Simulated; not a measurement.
## Band gap of AlGaAs2 (zincblende [001] superlattice) from density functionals to GW

Wanted: a ladder of band gaps for AlGaAs2 (zincblende [001] superlattice), from density functionals to G0W0.

Method: density functionals, hybrids and G0W0, plane waves, PAW.

Most raw output is cut from this account.

### 1. The structure

The cell holds 16 atoms: 4 Ga, 8 As and 4 Al. Cell: a = 4.012 Å, b = 4.012 Å, c = 22.617 Å, α = 90.0°, β = 90.0°, γ = 90.0°. It derives from GaAs. Regions: GaAs, 8 atoms (4 Ga and 4 As); AlAs, 8 atoms (4 Al and 4 As). The structure's axis is c.

The structure was relaxed with PBEsol. The runs that relaxed it are not among those shown. The default PAW set here is soft_2. Its files were made with PBE.

### 2. PBEsol on the 6×6×2 mesh

Levels along a band path and on the mesh show where this functional puts the band edges.

This step: DFT, PBEsol, plane waves, PAW.

The input, input.yaml:

```yaml
crystal:
  lattice:
    - [4.0118785225, 0.0, 0.0]
    - [0.0, 4.0119350278, 0.0]
    - [0.0, 0.0, 22.6165437111]
  atoms:
    - { symbol: Ga, position: [0.0, 0.0, 0.0315546965] }
    - { symbol: As, position: [0.5, 0.0, 0.0938715854] }
    - { symbol: Ga, position: [0.5, 0.5, 0.1561601934] }
    - { symbol: As, position: [0.0, 0.5, 0.2184744516] }
    - { symbol: Ga, position: [0.0, 0.0, 0.2807878426] }
    - { symbol: As, position: [0.5, 0.0, 0.3430783812] }
    - { symbol: Ga, position: [0.5, 0.5, 0.4053951285] }
    - { symbol: As, position: [0.0, 0.5, 0.4679348848] }
    - { symbol: Al, position: [0.0, 0.0, 0.5304173579] }
    - { symbol: As, position: [0.5, 0.0, 0.5930920996] }
    - { symbol: Al, position: [0.5, 0.5, 0.6557829735] }
    - { symbol: As, position: [0.0, 0.5, 0.7184768723] }
    - { symbol: Al, position: [0.0, 0.0, 0.7811693708] }
    - { symbol: As, position: [0.5, 0.0, 0.8438610855] }
    - { symbol: Al, position: [0.5, 0.5, 0.9065338597] }
    - { symbol: As, position: [0.0, 0.5, 0.9690166248] }
kpoints:
  mp_grid: { grid: [6, 6, 2] }
  band_path:
    path:
      - [[0.0, 0.0, 0.0], [0.5, 0.0, 0.0], [0.5, 0.5, 0.0], [0.0, 0.5, 0.0], [0.0, 0.0, 0.0], [0.0, 0.0, 0.5], [0.5, 0.0, 0.5], [0.5, 0.5, 0.5], [0.0, 0.5, 0.5], [0.0, 0.0, 0.5]]
      - [[0.5, 0.0, 0.0], [0.5, 0.0, 0.5]]
      - [[0.0, 0.5, 0.0], [0.0, 0.5, 0.5]]
      - [[0.5, 0.5, 0.0], [0.5, 0.5, 0.5]]
    npoints: 10
hamiltonian:
  xc: pbesol
scf:
  occupations: { method: fermi_dirac, width: 0.02 }
  n_extra_bands: 9
output:
  eigenvalues: true
  forces: true
  stress: true
  write_density: true
  write_potential: true
  elf: true
  volumetric_format: npy
```

The run is started by

```sh
$ dft run input.yaml --threads 3 --pin off --max-ram 92160MiB --backend cuda --events-out ev --progress --plain --runs-dir out --devices 1 --max-vram 13GiB  # rebuilt from the run's record
```

It took 17 s on 1 × NVIDIA H100 80GB HBM3 (shared by 6 runs) with 3 threads of AMD EPYC 7R13 (Zen 3), shared host; peak memory 1.5 GiB; 29 s of CPU time.

This step gave:

```yaml
pressure: 0.002996 GPa
filled_bands: 92
gap: 1.019 eV
valence_top_at: Γ
conduction_bottom_at: Γ
least_direct_gap: 1.019 eV
```

Over mesh and path the gap is 1.019 eV, direct, at k = Γ. The program's warnings for this run: near symmetry operations not taken.

### 3. PBEsol+SOC on the 6×6×2 mesh

This run has two-component orbitals with spin-orbit coupling.

This step: DFT, PBEsol with spin-orbit coupling, plane waves, PAW.

input.yaml, the sections that differ from step 2:

```yaml
kpoints:
  mp_grid: { grid: [6, 6, 2] }
  band_path:
    path:
      - [0.0, 0.0, 0.0]
      - [0.5, 0.0, 0.0]
      - [0.5, 0.5, 0.0]
      - [0.0, 0.5, 0.0]
      - [0.0, 0.0, 0.5]
      - [0.5, 0.0, 0.5]
      - [0.5, 0.5, 0.5]
      - [0.0, 0.5, 0.5]
    npoints: 1
scf:
  occupations: { method: fermi_dirac, width: 0.02 }
  n_extra_bands: 18
magnetization:
  noncollinear: true
  spin_orbit: true
output:
  eigenvalues: true
  forces: true
  stress: true
# crystal, hamiltonian: as in step 2
```

The job ended after 21 s (1 × NVIDIA H100 80GB HBM3 (shared by 6 runs) with 3 threads; peak memory 1.5 GiB).

This step gave:

| Item | Value |
| --- | --- |
| pressure | -0.001984 GPa |
| gap | 0.9168 eV |
| valence top at | Γ |
| conduction bottom at | Γ |
| least direct gap | 0.9168 eV |

Over mesh and listed points the gap is 0.917 eV, direct, at k = Γ. PBEsol+SOC against PBEsol: 0.917 − 1.019 = −0.102 eV, with the same mesh, set of files (read in its fully relativistic form for the spin-orbit run) and cutoff, and both edges at the same k points. The spin-orbit run sees mesh and listed points alone, so its gap is an upper bound: the coupling can move an edge off these points, the more so as this crystal has no centre of inversion, and the change over the zone, its sign included where it is small, is not known. The program's warnings for this run: near symmetry operations not taken.

### 4. HSE06 on the 4×4×1 mesh

HSE06 mixes in a quarter of exact exchange at short range.

This step: DFT, HSE06, plane waves, PAW.

Edit input.yaml of step 3 so:

```diff
@@ -23,3 +23,3 @@
 kpoints:
-  mp_grid: { grid: [6, 6, 2] }
+  mp_grid: { grid: [4, 4, 1] }
   band_path:
@@ -36,12 +36,7 @@
 hamiltonian:
-  xc: pbesol
+  xc: hse06
 scf:
-  occupations: { method: fermi_dirac, width: 0.02 }
-  n_extra_bands: 18
-magnetization:
-  noncollinear: true
-  spin_orbit: true
+  occupations: { method: fixed }
+  n_extra_bands: 9
 output:
   eigenvalues: true
-  forces: true
-  stress: true
```

Run time: 66 s. Hardware: 1 × NVIDIA H100 80GB HBM3 (shared by 6 runs) with 3 threads; peak memory 1.9 GiB.

Numbers from this step:

```yaml
gap: 1.893 eV
valence_top_at: Γ
conduction_bottom_at: Γ
least_direct_gap: 1.893 eV
exact_exchange_fraction: 0.25
```

Over mesh and listed points the gap is 1.893 eV, direct, at k = Γ. HSE06 against PBEsol: 1.893 − 1.019 = +0.874 eV. The runs also differ in mesh (6×6×2 and 4×4×1), so how much of this comes from the functional alone is not known. The program's warnings for this run: near symmetry operations not taken.

### 5. G0W0@PBEsol, 4×4×2 mesh, 1086 empty bands, screening to 120 eV

G0W0 replaces the xc potential by a self-energy built once from the orbitals of the start. Levels are corrected in the window of bands that the input names, at points of the mesh.

This step: G0W0 on PBEsol, plane waves, PAW.

Edit input.yaml of step 4 so:

```diff
@@ -23,20 +23,12 @@
 kpoints:
-  mp_grid: { grid: [4, 4, 1] }
-  band_path:
-    path:
-      - [0.0, 0.0, 0.0]
-      - [0.5, 0.0, 0.0]
-      - [0.5, 0.5, 0.0]
-      - [0.0, 0.5, 0.0]
-      - [0.0, 0.0, 0.5]
-      - [0.5, 0.0, 0.5]
-      - [0.5, 0.5, 0.5]
-      - [0.0, 0.5, 0.5]
-    npoints: 1
+  mp_grid: { grid: [4, 4, 2] }
 hamiltonian:
-  xc: hse06
+  xc: pbesol
 scf:
   occupations: { method: fixed }
-  n_extra_bands: 9
-output:
-  eigenvalues: true
+gw:
+  n_empty_bands: 1086
+  ecut_chi: 120.0
+  qp_bands: [v4, c4]
+  qp_kpoints: band_edges
+  screening: { model: contour_deformation }
```

It took 5.4 min on 1 × NVIDIA H100 80GB HBM3 (shared by 6 runs) with 3 threads; peak memory 7 GiB; 8.8 min of CPU time.

Numbers from this step:

* bands summed: 1178
* RPA ε∞ on this mesh (eigenvalues): 12.93, 17.37, 17.37
* plane waves in the screening matrix: 1069
* G0W0 gap over the corrected points: 1.752 eV
* k of the valence top: 0, 0, 0
* k of the conduction bottom: 0, 0, -0.5
* starting gap on the mesh: 1.010 eV
* Z at the valence top: 0.7726
* Z at the conduction bottom: 0.7828
* least direct G0W0 gap over the corrected points: 1.816 eV

Over 12 of 18 irreducible mesh points the G0W0 gap is 1.752 eV, from k = Γ to k = (0.000, 0.000, -0.500). The PBEsol gap of this run on the mesh is 1.010 eV. Other states bound it: the two that bound the G0W0 gap lie 1.191 eV apart in PBEsol, so state for state the correction is 1.752 − 1.191 = +0.561 eV, while gap against gap it is 1.752 − 1.010 = +0.742 eV. The program's warnings for this run: near symmetry operations not taken.

### 6. The ladder

Each gap is the least one over the points named; times are wall times on shared hosts, not benchmarks. A G0W0 time includes the run's own self-consistent start. Runs with listed points see these and the mesh alone, so an edge that moves elsewhere is missed. Rows marked * are further runs, not shown as steps, whose inputs differ from the G0W0 step on the same start in the columns given; solver thresholds can differ too.

| level | mesh | files, cutoff | bands summed, screening | points | gap (eV) | valence top | conduction bottom | least direct gap (eV) | time |
| --- | --- | --- | --- | --- | --- | --- | --- | --- | --- |
| PBEsol | 6×6×2 | soft_2 PAW, 420 eV | - | mesh and path | 1.019 | Γ | Γ | 1.019 | 17 s |
| PBEsol+SOC | 6×6×2 | soft_2 PAW, 420 eV | - | mesh and listed points | 0.917 | Γ | Γ | 0.917 | 21 s |
| HSE06 | 4×4×1 | soft_2 PAW, 420 eV | - | mesh and listed points | 1.893 | Γ | Γ | 1.893 | 66 s |
| G0W0@PBEsol* | 4×4×2 | soft_2 PAW, 420 eV | 366, 48 eV | 12 of 18 irreducible mesh points | 1.458 | Γ | (0.000, 0.000, -0.500) | 1.549 | 82 s |
| G0W0@PBEsol | 4×4×2 | soft_2 PAW, 420 eV | 1178, 120 eV | 12 of 18 irreducible mesh points | 1.752 | Γ | (0.000, 0.000, -0.500) | 1.816 | 5.4 min |

### 7. Summary of results

```
PBEsol, over mesh and path                                             : 1.019 eV
PBEsol+SOC, over mesh and listed points                                : 0.917 eV
HSE06, over mesh and listed points                                     : 1.893 eV
G0W0@PBEsol (1178 bands, 4×4×2), over 12 of 18 irreducible mesh points : 1.752 eV
known limits                                                           : finite bands, screening cutoff and k mesh; no spin-orbit coupling in G0W0; d shells not analysed
```

In words: The rows run from 0.917 eV (PBEsol+SOC) to 1.893 eV (HSE06). They differ in mesh, bands and screening cutoff of G0W0 and the points over which the gap was sought as well as in level, so only pairs that share these are like for like. PBEsol+SOC against PBEsol: 0.917 − 1.019 = −0.102 eV, with the same mesh, set of files (read in its fully relativistic form for the spin-orbit run) and cutoff, and both edges at the same k points. The spin-orbit run sees mesh and listed points alone, so its gap is an upper bound: the coupling can move an edge off these points, the more so as this crystal has no centre of inversion, and the change over the zone, its sign included where it is small, is not known. G0W0@PBEsol (1178 bands, 4×4×2) moves the gap of its own start on the mesh by 1.752 − 1.010 = +0.742 eV, with other states at the edges (they lie 1.191 eV apart at the start). Both edges that PBEsol shows over mesh and path lie at k points where levels were corrected. G0W0 has the conduction bottom at another k point than that. Levels at other points were not corrected, so a lower G0W0 gap elsewhere in the zone is not ruled out. What spin-orbit coupling does to the G0W0 levels was not computed, so no sum with the G0W0 gap is formed. For G0W0@PBEsol: from 366 bands and 48 eV to 1178 bands and 120 eV the gap moves by 1.752 − 1.458 = +0.294 eV; bands and screening cutoff rise together, so their parts are not told apart. Two runs can't test a law of convergence, so the limit is not known. For G0W0@PBEsol (1178 bands, 4×4×2): the program's warnings for this run: near symmetry operations not taken. For the further run with 366 bands on the 4×4×2 mesh, the program warns: near symmetry operations not taken. The G0W0 runs are scalar-relativistic. One-shot GW is known to converge slowly in bands for compounds with shallow d shells. The cell holds Ga; the filling of the d shell and its place against the gap were not analysed here. No pair of G0W0 runs that differ in the mesh alone is shown (4×4×2 is a supercell whose nearest images lie 16 Å apart), so the error from the mesh is not known here. G0W0 is shown with one set of atomic data (soft_2 PAW), so the error from the files is not known here.

[Paths, hosts, dates, memory and timing lines, banners, echoed tables and standing remarks are left out of the program output.]

[Logs are printed without paths, hosts, clocks, repeated set-up lines and the standing remarks that a program may print on its own settings, such as how far it seeks lower states.]

[Runs of the session that timed out or met a known fault of the program may be left out.]

[Cells called generated may have been cut or substituted from an entry of the Crystallography Open Database or the Materials Project.]

[Hosts, paths, dates, database ids (printed as entryN), source tags and the programs' standing remarks are cut or masked in the printed files.]

[Where an RPA ε∞ is given, it is that of the G0W0 mesh and is not shown converged in it. Names of k-points follow the symmetry that the program found, which can be lower than the space group named. Band edges on a path are those of the sampled points; other points can move an edge, and change direct to indirect where valleys lie close.]

[Hybrid gaps are those of their k-mesh and are not shown converged in it.]
